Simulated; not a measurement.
# BSe (built on the sites of a database entry of GaS): from the cell to its phonons, part 2 of 2

Aim: the vibrations of BSe (built on the sites of a database entry of GaS), their spectra, and whether the structure is stable.

DFT PBEsol, scalar-relativistic, plane waves, PAW.

So far. Step 4 (Tight relaxation): The largest force component left is 0.37 meV/Å and the pressure is 0.000 GPa, within the tolerances set. The cell now holds 16.61 Å³/atom. Step 5 (Linear response at the zone centre): Before it was imposed, the acoustic sum rule was missed by 1.0e-4 eV/Å² and the charge sum rule by 0.0041 e. Small misses are needed for a sound result but don't prove that mesh and cutoff are converged. The relaxed cell has a = 3.238, c = 21.951 Å (conventional setting).

The structure was built from a prototype and need not be the compound's stable phase.

## 6. Phonons on a q mesh

Stability and thermal properties need the whole zone. Linear response on a 3×3×3 q mesh gives force constants as far as a supercell of that size would, and the tensors from the zone-centre run are typed in so that the long-range dipole term is interpolated apart.

Contents of input.yaml:

```yaml
crystal:
  lattice:
    - [1.6192365128, 0.9348666365, 7.3170530115]
    - [-1.6192365128, 0.9348666365, 7.3170530115]
    - [0.0, -1.8697332731, 7.3170530115]
  atoms:
    - { symbol: B, position: [0.9617314201, 0.9617314201, 0.9617314201] }
    - { symbol: B, position: [0.0382685799, 0.0382685799, 0.0382685799] }
    - { symbol: Se, position: [0.2530146441, 0.2530146441, 0.2530146441] }
    - { symbol: Se, position: [0.7469853559, 0.7469853559, 0.7469853559] }
kpoints:
  mp_grid: { grid: [9, 9, 9] }
hamiltonian:
  xc: pbesol
scf:
  occupations: { method: fixed }
output:
  eigenvalues: true
phonons:
  method: dfpt
  qmesh: [3, 3, 3]
  temperatures: { t_max: 1000, t_step: 50 }
  qpath:
    path:
      - [[0.0, 0.0, 0.0], [0.5, 0.5, 0.5], [0.82245066, 0.17754934, 0.5]]
      - [[0.5, -0.17754934, 0.17754934], [0.5, 0.0, 0.0], [0.0, 0.0, 0.0], [0.33877467, -0.33877467, 0.0]]
      - [[0.66122533, 0.0, 0.33877467], [0.5, 0.0, 0.5], [0.0, 0.0, 0.0]]
    npoints: 10
  non_analytic_term:
    high_frequency_dielectric_tensor: [[8.3775, 0.0, 0.0], [0.0, 8.3775, 0.0], [0.0, 0.0, 4.409]]
    born_effective_charges:
      - { species: B, tensor: [[0.9191, 0.0, 0.0], [0.0, 0.9191, 0.0], [0.0, 0.0, 0.0518]] }
      - { species: B, tensor: [[0.9191, 0.0, 0.0], [0.0, 0.9191, 0.0], [0.0, 0.0, 0.0518]] }
      - { species: Se, tensor: [[-0.9191, 0.0, 0.0], [0.0, -0.9191, 0.0], [0.0, 0.0, -0.0518]] }
      - { species: Se, tensor: [[-0.9191, 0.0, 0.0], [0.0, -0.9191, 0.0], [0.0, 0.0, -0.0518]] }
    source: "zone-centre run at this cell"
```

Launch:

```bash
$ dft run input.yaml --threads 8 --pin off --max-ram 14336MiB --backend cpu --events-out ev --progress --plain --runs-dir out
```

Wall time 7.3 min (8 threads of INTEL XEON PLATINUM 8581C at 2.10GHz (Emerald Rapids), shared host); peak memory 3.2 GiB.

This step gave:

| Property | Result |
| --- | --- |
| sum-rule residual before enforcement | 1.04e-5 eV/Å² |
| lowest frequency on the path | -8.056 cm⁻¹ |
| highest frequency on the path or at a solved wavevector | 1033 cm⁻¹ |
| lowest mode on the q mesh (acoustic modes at Γ apart) | 13.43 cm⁻¹ |

Frequencies (cm⁻¹) solved at each irreducible wavevector; negative means imaginary. Frequencies by wavevector, by row:

```csv
q in reciprocal lattice units,star,mode 1,mode 2,mode 3,mode 4,mode 10,mode 11,mode 12
0 0 0,1,0,0,0,126.2,592.7,596.1,1033
0 0 0.3333,6,114.1,125.7,159.8,171.3,603.6,662.6,999.8
0 0.3333 0.3333,6,113.9,126.2,158.6,171,604.8,658,1000
0 0.3333 -0.3333,6,160.5,160.7,170.3,218.8,613.4,614,983.4
0.3333 0.3333 0.3333,2,13.4,13.4,19,125.8,592.7,596.2,1033
0.3333 0.3333 -0.3333,6,113.5,126.5,157.9,170.9,603.7,663.8,1001
```

Interpolated from a 3×3×3 q mesh, with the LO-TO term (at Γ the limit along the path; where Γ stands inside the path, tables give the limit on arrival). Phonon branches along the path, in cm⁻¹:

```csv
point,branch 1,branch 2,branch 3,branch 4,branch 9,branch 10,branch 11,branch 12
Γ,0,0,0,126,593,593,596,1033
halfway,11,11,15,126,593,593,596,1033
T,16,16,22,126,593,593,596,1033
halfway,91,138,142,180,581,585,646,1008
H2,158,161,172,218,551,608,619,984
jump to H0,158,161,172,218,551,608,619,984
halfway,133,166,181,196,580,587,656,986
L,122,139,178,194,564,613,680,990
halfway,86,107,156,161,582,594,643,1010
Γ,0,0,0,126,593,593,596,1033
halfway,97,144,144,182,583,584,644,1004
S0,159,162,171,219,549,611,617,984
jump to S2,159,162,171,219,549,611,617,984
halfway,130,163,181,194,575,592,656,988
F,122,140,177,192,561,614,675,991
halfway,85,107,156,161,583,594,639,1011
Γ,0,0,0,126,593,593,596,1033
```

The phonon density of states has structure finer than the step of the table below, so its rows give means over 25 cm⁻¹, whole bins alone (the curve runs from -5 to 1035 cm⁻¹). Peaks (cm⁻¹: height): 145.0: 0.0478, 185.0: 0.0558, 215.0: 0.0479, 245.0: 0.0362, 475.0: 0.0354, 585.0: 0.0732, 995.0: 0.0327.

Tetrahedra on a 24×24×24 mesh, mean over bins of 10 cm-1. Interpolated from a 3×3×3 q mesh. Phonon density of states against wavenumber; means over each step:

```csv
wavenumber (cm⁻¹),phonon density of states (1/cm⁻¹/cell)
25,0.00316
50,0.00498
75,0.00759
100,0.0125
125,0.0340
150,0.0408
175,0.0444
200,0.0379
225,0.0355
250,0.0180
275,3.4e-4
300,0
325,0
350,0
375,0
400,0
425,0
450,0
475,0.0194
500,0.0128
525,0.0262
550,0.0218
575,0.0469
600,0.0333
625,0.0105
650,0.0197
675,0.00949
700,1.2e-5
725,0
750,0
775,0
800,0
825,0
850,0
875,0
900,0
925,0
950,0
975,0.00833
1000,0.0231
```

The partial phonon density of states has structure finer than the step of the table below, so its rows give means over 25 cm⁻¹, whole bins alone (the curve runs from -18 to 1074 cm⁻¹). Peaks (cm⁻¹: height): B 476.6: 0.0215, 531.6: 0.0252, 586.5: 0.0546, 655.2: 0.0210, 991.8: 0.0288; Se 188.1: 0.0486, 215.6: 0.0386.

Phonopy on the run's constants, 21x21x21 mesh, Gaussian sigma 7.8 cm-1. Interpolated from a 3×3×3 q mesh. Table of partial phonon density of states by wavenumber; means over each step; values in 1/cm⁻¹/cell:

```csv
wavenumber (cm⁻¹),B,Se
0,1.1e-4,8.2e-4
25,3.7e-4,0.00279
50,5.7e-4,0.00439
75,8.5e-4,0.00680
100,0.00132,0.0119
125,0.00259,0.0308
150,0.00252,0.0381
175,0.00186,0.0421
200,0.00113,0.0376
225,0.00123,0.0337
250,2.4e-4,0.0175
275,5.0e-6,6.8e-4
300,0,0
325,0,0
350,0,0
375,0,0
400,0,0
425,0,0
450,6.8e-4,9.3e-5
475,0.0156,0.00208
500,0.0131,0.00151
525,0.0228,0.00220
550,0.0211,0.00193
575,0.0431,0.00238
600,0.0315,0.00174
625,0.0111,3.8e-4
650,0.0186,2.2e-4
675,0.00947,5.3e-5
700,3.6e-4,4.2e-7
725,0,0
750,0,0
775,0,0
800,0,0
825,0,0
850,0,0
875,0,0
900,0,0
925,0,0
950,3.1e-5,0
975,0.00890,3.9e-5
1000,0.0221,1.1e-4
1025,0.00817,6.1e-5
1050,6.4e-4,3.8e-6
```

Symmetry leaves 6 wavevectors to solve. The lowest mode among them, the acoustic zeros apart, lies at q = (0.333, 0.333, 0.333) and is real, 13.4 cm⁻¹. Between them the interpolated path dips to 8i cm⁻¹.

## 7. Another isotope, element B, natural mass 10.81 amu

An isotope changes the mass and not the force constants, so no new electronic calculation is needed; the shifts show which modes move this element.

The same force constants with the mass of B changed from 10.810 to 10.013 u (phonopy, no LO-TO term). Both lists are sorted by frequency; levels can cross, so a row need not hold one and the same mode. Modes under 3 cm⁻¹ are left out. Isotope shifts, by row, the first 40 of 45 rows:

```csv
q,rank,natural mass (cm⁻¹),changed mass (cm⁻¹)
0 0 0,4,126.2,126.5
0 0 0,5,126.2,126.5
0 0 0,6,193.4,193.4
0 0 0,7,552.4,571.4
0 0 0,8,552.4,571.4
0 0 0,9,592.7,614.3
0 0 0,10,592.7,614.3
0 0 0,11,596.1,616.6
0 0 0,12,1033,1073
0 0 0.3333,1,114.1,114.5
0 0 0.3333,2,125.7,126.1
0 0 0.3333,3,159.8,160
0 0 0.3333,4,171.3,171.6
0 0 0.3333,5,224.2,224.4
0 0 0.3333,6,229.3,229.5
0 0 0.3333,7,498.7,516.2
0 0 0.3333,8,521.3,539.8
0 0 0.3333,9,573.7,595.3
0 0 0.3333,10,603.6,625.8
0 0 0.3333,11,662.6,688.2
0 0 0.3333,12,999.8,1039
0 0.3333 0.3333,1,113.9,114.3
0 0.3333 0.3333,2,126.2,126.6
0 0.3333 0.3333,3,158.6,158.9
0 0.3333 0.3333,4,171,171.3
0 0.3333 0.3333,5,223.8,224.1
0 0.3333 0.3333,6,229.4,229.6
0 0.3333 0.3333,7,498.1,515.5
0 0.3333 0.3333,8,521.3,539.8
0 0.3333 0.3333,9,573.5,595.1
0 0.3333 0.3333,10,604.8,627
0 0.3333 0.3333,11,658,683.4
0 0.3333 0.3333,12,1000,1039
0 0.3333 -0.3333,1,160.5,160.7
0 0.3333 -0.3333,2,160.7,160.9
0 0.3333 -0.3333,3,170.3,171
0 0.3333 -0.3333,4,218.8,218.9
0 0.3333 -0.3333,5,238.4,238.5
0 0.3333 -0.3333,6,239,239.2
0 0.3333 -0.3333,7,480.3,497.1
```

A mode of this element alone would shift by +3.90 %. The highest zone-centre frequency without the field goes from 1033.2 to 1073.2 cm⁻¹ (+3.9 %). The product of the frequency ratios over all optical modes at Γ is 1.242; the product rule, (m/m′)^(3k/2) (M′/M)^(3/2) with k = 2 such atoms and M the mass of the cell, gives 1.242.

## 8. Isotope substitution, element Se, natural mass 78.971 amu

The same for Se, from 78.97 to 81.92 u.

A mode of this element alone would shift by -1.81 %. The highest zone-centre frequency without the field goes from 1033.2 to 1033.1 cm⁻¹ (-0.0 %). The product of the frequency ratios over all optical modes at Γ is 0.940; the product rule, (m/m′)^(3k/2) (M′/M)^(3/2) with k = 2 such atoms and M the mass of the cell, gives 0.940.

## 9. What came out

| Quantity | Value |
| --- | --- |
| space group after relaxation (within 0.01 Å) | R-3m |
| volume per atom | 16.6 Å³ |
| gap on the k-mesh | 1.98 eV |
| highest optical mode at the zone centre (no LO-TO term) | 1033 cm⁻¹ |
| top of the zone-centre spectrum with the field | 1033 cm⁻¹ |
| lowest optical zone-centre mode | 126 cm⁻¹ |
| mean high-frequency dielectric constant | 7.05 |
| mean static dielectric constant | 7.34 |
| largest Born charge (third of the trace) | 0.63 e |
| lowest mode on the q mesh (acoustic modes at Γ apart) | 13.4 cm⁻¹ |
| highest frequency on the path or at a solved wavevector | 1033 cm⁻¹ |
| imaginary modes on the 3×3×3 q mesh | none |

In words: No mode is imaginary at the 6 irreducible wavevectors solved, but between them the interpolated path dips to 8.1i cm⁻¹, so stability is not settled. Without the field, the optical modes at Γ span 126 to 1033 cm⁻¹. The highest mode in this list at Γ, 1033.2 cm⁻¹, is mostly motion of B (99 % of the kinetic energy). The macroscopic field leaves the top of the zone-centre spectrum where it is. Lattice motion raises the mean dielectric constant from 7.055 to 7.342. The strongest infrared line is at 552 cm⁻¹. Averaged over orientations, the strongest Raman line at 532 nm and 300 K is at 593 cm⁻¹. The tensors are the static, non-resonant ones, while 532 nm light (2.33 eV) lies above the computed gap. With the field response the log warns that the k mesh is coarse for the force constants too, so the frequencies may not be converged. The program warns that the interpolation holds no quadrupole term, so branches close to Γ can be off in this crystal. The starting cell was built on a prototype and not taken from a measurement, so the phase need not exist. These are harmonic frequencies at zero temperature: anharmonic shifts, linewidths and thermal expansion are left out.

[Logs are printed without paths, hosts, clocks, repeated set-up lines and the standing remarks that a program may print on its own settings, such as how far it seeks lower states.]

[Hosts, paths, dates, database ids (printed as entryN), source tags and the programs' standing remarks are cut or masked in the printed files.]
